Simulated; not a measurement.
**Changed inputs in constrained RPA: VS2 (1H sheet)**

Wanted: the sensitivity and cost of U and J for VS2 (1H sheet).

Calculated with an electronic-structure code; constrained RPA on PBE, plane waves, PAW.

Most raw output is cut from this account.

## (1) The starting structure

The cell holds 3 atoms: 1 V and 2 S. Cell: a = 3.167 Å, b = 3.167 Å, c = 30.002 Å, α = 90.0°, β = 90.0°, γ = 120.0°. Vacuum lies along c.

The structure was relaxed with PBE. The structure was generated from a model, not taken from a measurement. The runs that relaxed it are not among those shown. The program's search for lower electronic states was switched off, so nothing shows that the state found is the lowest. The default PAW set here is soft_2. Its files were made with PBE. The Coulomb interaction is cut off across the vacuum.

## (2) Base: V d, bands v1 to c4, 6×6×1 mesh, medium accuracy

Constrained RPA screens the interaction with every transition except those inside the target bands, which a later many-body model would treat itself.

Contents of input.yaml:

```yaml
crystal:
  lattice:
    - [-2.74232577, 1.58328252, 0.0]
    - [0.0, -3.16656505, 0.0]
    - [0.0, 0.0, 30.0017365]
  atoms:
    - { symbol: V, position: [0.0, 0.0, 0.3131624804] }
    - { symbol: S, position: [0.3333333333, 0.6666666667, 0.3625707687] }
    - { symbol: S, position: [0.3333333333, 0.6666666667, 0.2637541921] }
  periodic: [true, true, false]
kpoints:
  mp_grid: { grid: [12, 12, 1] }
hamiltonian:
  xc: pbe
scf:
  occupations: { method: gaussian, width: 0.08 }
  n_extra_bands: 19
  max_iter: 150
  lower_state_search: "off"
output:
  crpa:
    kmesh: [6, 6, 1]
    target_bands: [v1, c4]
    projections: [{ species: V, l: d, shell: 3 }]
  local_orbitals:
    kmesh: [12, 12, 1]
    orbitals: [{ species: V, l: d, shell: 3 }]
    window: { bands: [v1, c4] }
    seedname: lo
```

On the command line:

```bash
$ dft run input.yaml --threads 4 --pin off --max-ram 14745MiB --backend cpu --events-out ev --progress --plain --runs-dir out
```

Wall time 1.7 min (4 threads of Arm Neoverse V2, shared host); peak memory 1.6 GiB.

This step gave:

```
U                                                 : 2.522 eV
U prime (inter-orbital)                           : 1.952 eV
J                                                 : 0.2646 eV
bare V                                            : 12.71 eV
bare J                                            : 0.3979 eV
stated bound on U                                 : 0.005341 eV
U over bare V                                     : 0.1984
electrons in the window                           : 1.0000
head of the constrained inverse dielectric matrix : 0.5538
least eigenvalue of the projection's overlap      : 0.3749
target functions                                  : 5
bands in the sums                                 : 34
r.m.s. miss of the model bands                    : 0.002053 eV
width of the target bands                         : 4.152 eV
weight of the projected orbitals in the window    : 0.6435
```

On the V d shell, screening brings the on-site interaction from 12.7 eV down to U = 2.52 eV.

## (3) Changed: 9×9×1 mesh

input.yaml: that of step 2 with these lines changed.

```diff
@@ -21,9 +21,4 @@
   crpa:
-    kmesh: [6, 6, 1]
+    kmesh: [9, 9, 1]
     target_bands: [v1, c4]
     projections: [{ species: V, l: d, shell: 3 }]
-  local_orbitals:
-    kmesh: [12, 12, 1]
-    orbitals: [{ species: V, l: d, shell: 3 }]
-    window: { bands: [v1, c4] }
-    seedname: lo
```

Run time: 5.2 min. Hardware: 4 threads; peak memory 1.8 GiB.

Numbers from this step:

```yaml
u: 2.524 eV
u_prime_inter_orbital: 1.955 eV
j: 0.2641 eV
bare_v: 12.67 eV
bare_j: 0.3971 eV
stated_bound_on_u: 0.005546 eV
u_over_bare_v: 0.1992
electrons_in_the_window: 1.0000
head_of_the_constrained_inverse_dielectric_matrix: 0.5717
least_eigenvalue_of_the_projection_s_overlap: 0.3749
target_functions: 5
bands_in_the_sums: 34
width_of_the_target_bands: 4.152 eV
weight_of_the_projected_orbitals_in_the_window: 0.6435
```

On the V d shell, screening brings the on-site interaction from 12.7 eV down to U = 2.52 eV.

## (4) Changed: 3×3×1 mesh

input.yaml: that of step 3 with these lines changed.

```diff
@@ -21,3 +21,3 @@
   crpa:
-    kmesh: [9, 9, 1]
+    kmesh: [3, 3, 1]
     target_bands: [v1, c4]
```

Elapsed: 24 s, on 4 threads; peak memory 1.5 GiB.

Numbers from this step:

- U: 2.339 eV
- U prime (inter-orbital): 1.777 eV
- J: 0.2575 eV
- bare V: 12.79 eV
- bare J: 0.3938 eV
- stated bound on U: 0.004862 eV
- U over bare V: 0.1828
- electrons in the window: 1.0000
- head of the constrained inverse dielectric matrix: 0.4843
- least eigenvalue of the projection's overlap: 0.3749
- target functions: 5
- bands in the sums: 34
- width of the target bands: 4.152 eV
- weight of the projected orbitals in the window: 0.6435

On the V d shell, screening brings the on-site interaction from 12.8 eV down to U = 2.34 eV.

## (5) Changed: sums over states on smooth products

input.yaml: that of step 4 with these lines changed.

```diff
@@ -21,4 +21,8 @@
   crpa:
-    kmesh: [3, 3, 1]
+    kmesh: [6, 6, 1]
     target_bands: [v1, c4]
     projections: [{ species: V, l: d, shell: 3 }]
+    accuracy: sum_over_states
+    pair_densities: pseudo
+    n_empty_bands: 26
+    ecut_chi: 136
```

Run time: 10 s. Hardware: 4 threads; peak memory 0.6 GiB.

This variant gives U = 2.70 eV against 2.52 eV. It is a finite sum over empty states with no bound on its error and stays out of the table below.

## (6) Changed: smooth pair densities

input.yaml: that of step 5 with these lines changed.

```diff
@@ -24,5 +24,2 @@
     projections: [{ species: V, l: d, shell: 3 }]
-    accuracy: sum_over_states
     pair_densities: pseudo
-    n_empty_bands: 26
-    ecut_chi: 136
```

Elapsed: 90 s, on 4 threads; peak memory 1.6 GiB.

This step gave:

```yaml
u: 2.536 eV
u_prime_inter_orbital: 1.949 eV
j: 0.2719 eV
bare_v: 12.71 eV
bare_j: 0.3979 eV
stated_bound_on_u: 0.007310 eV
u_over_bare_v: 0.1995
electrons_in_the_window: 1.0000
head_of_the_constrained_inverse_dielectric_matrix: 0.5540
least_eigenvalue_of_the_projection_s_overlap: 0.3749
target_functions: 5
bands_in_the_sums: 34
width_of_the_target_bands: 4.152 eV
weight_of_the_projected_orbitals_in_the_window: 0.6435
```

On the V d shell, screening brings the on-site interaction from 12.7 eV down to U = 2.54 eV.

## (7) Changed: one k-point

input.yaml: that of step 6 with these lines changed.

```diff
@@ -21,5 +21,4 @@
   crpa:
-    kmesh: [6, 6, 1]
+    kmesh: [1, 1, 1]
     target_bands: [v1, c4]
     projections: [{ species: V, l: d, shell: 3 }]
-    pair_densities: pseudo
```

Run time: 11 s. Hardware: 4 threads; peak memory 1.5 GiB.

The run ended normally, though the input holds a fault or crude settings.

The fault put into this input: one k-point. It printed U = 2.68 eV, which is no property of the model meant.

## (8) Changed: strain +1.5%

The cell differs from the one that the last finished run ended in (a 3.167 → 3.214 Å, b 3.167 → 3.214 Å).

input.yaml, the sections that differ from step 7:

```yaml
crystal:
  lattice:
    - [-2.7834606565, 1.6070317578, 0.0]
    - [0.0, -3.2140635258, 0.0]
    - [0.0, 0.0, 30.0017365]
  atoms:
    - { symbol: V, position: [0.0, 0.0, 0.3131624804] }
    - { symbol: S, position: [0.3333333333, 0.6666666667, 0.3625707687] }
    - { symbol: S, position: [0.3333333333, 0.6666666667, 0.2637541921] }
  periodic: [true, true, false]
output:
  crpa:
    kmesh: [6, 6, 1]
    target_bands: [v1, c4]
    projections: [{ species: V, l: d, shell: 3 }]
  local_orbitals:
    kmesh: [12, 12, 1]
    orbitals: [{ species: V, l: d, shell: 3 }]
    window: { bands: [v1, c4] }
    seedname: lo
# kpoints, hamiltonian, scf: as in step 7
```

Run time: 1.9 min. Hardware: 4 threads; peak memory 1.7 GiB; 7.5 min of CPU time.

Numbers from this step:

| Property | Result |
| --- | --- |
| U | 2.558 eV |
| U prime (inter-orbital) | 1.978 eV |
| J | 0.2686 eV |
| bare V | 12.86 eV |
| bare J | 0.4043 eV |
| stated bound on U | 0.005524 eV |
| U over bare V | 0.1990 |
| electrons in the window | 1.000 |
| head of the constrained inverse dielectric matrix | 0.5576 |
| least eigenvalue of the projection's overlap | 0.3895 |
| target functions | 5 |
| bands in the sums | 34 |
| r.m.s. miss of the model bands | 0.001461 eV |
| width of the target bands | 3.909 eV |
| weight of the projected orbitals in the window | 0.6510 |

On the V d shell, screening brings the on-site interaction from 12.9 eV down to U = 2.56 eV.

## (9) Changed: strain +3%

The cell differs from the one that the last finished run ended in (a 3.214 → 3.262 Å, b 3.214 → 3.262 Å).

input.yaml: that of step 8 with these lines changed.

```diff
@@ -2,4 +2,4 @@
   lattice:
-    - [-2.7834606565, 1.6070317578, 0.0]
-    - [0.0, -3.2140635258, 0.0]
+    - [-2.8245955431, 1.6307809956, 0.0]
+    - [0.0, -3.2615620015, 0.0]
     - [0.0, 0.0, 30.0017365]
```

Elapsed: 2.1 min, on 4 threads; peak memory 1.7 GiB.

Numbers from this step:

| Item | Value |
| --- | --- |
| U | 2.586 eV |
| U prime (inter-orbital) | 1.996 eV |
| J | 0.2722 eV |
| bare V | 12.99 eV |
| bare J | 0.4102 eV |
| stated bound on U | 0.005641 eV |
| U over bare V | 0.1990 |
| electrons in the window | 1.0000 |
| head of the constrained inverse dielectric matrix | 0.5597 |
| least eigenvalue of the projection's overlap | 0.4037 |
| target functions | 5 |
| bands in the sums | 34 |
| r.m.s. miss of the model bands | 0.001057 eV |
| width of the target bands | 3.680 eV |
| weight of the projected orbitals in the window | 0.6580 |

On the V d shell, screening brings the on-site interaction from 13.0 eV down to U = 2.59 eV.

## (10) Side by side

Times are wall times on 4 threads of Arm Neoverse V2, shared host, good to a factor of about two.

```tsv
run	bare V (eV)	U (eV)	J (eV)	bound on U (eV)	width (eV)	time
target window	12.71	2.522	0.265	0.0053	4.15	1.7 min
9×9×1 mesh	12.67	2.524	0.264	0.0055	4.15	5.2 min
3×3×1 mesh	12.79	2.339	0.257	0.0049	4.15	24 s
smooth pair densities	12.71	2.536	0.272	0.0073	4.15	90 s
strain +1.5%	12.86	2.558	0.269	0.0055	3.91	1.9 min
strain +3%	12.99	2.586	0.272	0.0056	3.68	2.1 min
```

## (11) Summary of results

| Property | Result |
| --- | --- |
| target window | U 2.52 eV, J 0.26 eV |
| 9×9×1 mesh | U 2.52 eV, J 0.26 eV |
| 3×3×1 mesh | U 2.34 eV, J 0.26 eV |
| smooth pair densities | U 2.54 eV, J 0.27 eV |
| strain +1.5% | U 2.56 eV, J 0.27 eV |
| strain +3% | U 2.59 eV, J 0.27 eV |

9×9×1 mesh moves U by +0.002 eV (within the solver's bounds, for the mean over orbitals) at 3.0 times the time. 3×3×1 mesh moves U by −0.18 eV at 0.24 times the time. Smooth pair densities moves U by +0.01 eV. Strain +1.5% moves U by +0.04 eV. Strain +3% moves U by +0.06 eV. The printed bound covers the solver alone, not the mesh. The parent state is non-magnetic and the interaction static (zero frequency); U depends on the window and the orbitals, so it belongs to this model alone.

[Paths, hosts, dates, memory and timing lines, banners, echoed tables and standing remarks are left out of the program output.]

[Logs are printed without paths, hosts, clocks, repeated set-up lines and the standing remarks that a program may print on its own settings, such as how far it seeks lower states.]

[Runs of the session that timed out or met a known fault of the program may be left out.]

[Hosts, paths, dates, database ids (printed as entryN), source tags and the programs' standing remarks are cut or masked in the printed files.]
